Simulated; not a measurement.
Entries from a set of simulations; values are calculated unless marked as measured. Some values are withheld and marked by numbers in brackets.

```cif
data_y2cof
_symmetry_space_group_name_H-M 'P 1'
_symmetry_Int_Tables_number 1
_cell_length_a 3.4966
_cell_length_b 3.4966
_cell_length_c 30.9237
_cell_angle_alpha 90.000
_cell_angle_beta 90.000
_cell_angle_gamma 120.000
_cell_volume 327.43
loop_
_atom_site_label
_atom_site_type_symbol
_atom_site_fract_x
_atom_site_fract_y
_atom_site_fract_z
_atom_site_occupancy
F1 F 0.33333 0.66667 0.29104 1
Y2 Y 0.66667 0.33333 0.32938 1
C3 C 0.00000 0.00000 0.37109 1
Y4 Y 0.33333 0.66667 0.42836 1
O5 O 0.66667 0.33333 0.45298 1
F6 F 0.66667 0.33333 0.54913 1
Y7 Y 0.00000 0.00000 0.58546 1
C8 C 0.33333 0.66667 0.62753 1
Y9 Y 0.66667 0.33333 0.68551 1
O10 O 0.00000 0.00000 0.70896 1
_calc_subject 'Y2COF MXene bilayer (AB) in a perpendicular field'
_calc_method 'plane-wave DFT, PBEsol-D3(BJ), built-in PAW (and 1 further level or step)'
_calc_program 'unnamed code'
_calc_settings_of_one_run 'cutoff 420 eV, 18×18×1 k-mesh, smearing width 0.02585 eV, collinear spin, 2 layers, stack Y2COF MXene bilayer (AB), PAW set soft 2, starting moments 0.01 0.06 0.59 0.01 0.04 -0.01 -0.06 -0.65 -0.01 -0.05 μB'
_calc_cost '9 runs, 6.7 min in all on 4 threads of AMD EPYC 9B45 (Zen 5), shared host (the runs of this entry)'
_calc_notes 'The program’s warnings: xc potential rough in thin density. There is no gap over 0.03 eV, with or without the field. Spin-orbit coupling is left out. The MXene’s terminations sit over the metal atoms of its far layer; the site over carbon or nitrogen, which some compounds prefer, was not run.'
_calc_gap_without_field 'none'
_calc_work_function_upper_face '5.77 eV'
_calc_step_between_the_vacuum_levels '[1]'
_calc_equivalent_conductor_thickness_atoms_held '13.5 Å'
```

Q: Give the missing entries.

[1] step between the vacuum levels (Y2COF MXene bilayer, AB): 1.26 eV. The two faces differ: the vacuum level above lies 1.26 eV higher than the one below.

[Logs are printed without paths, hosts, clocks, repeated set-up lines and the standing remarks that a program may print on its own settings, such as how far it seeks lower states.]

[Hosts, paths, dates, database ids (printed as entryN), source tags and the programs' standing remarks are cut or masked in the printed files.]

[Maps of the electrostatic potential energy from the program leave out the sawtooth potential of an applied field or a dipole correction, so their vacuum need not be flat; planar profiles and work functions include it.]
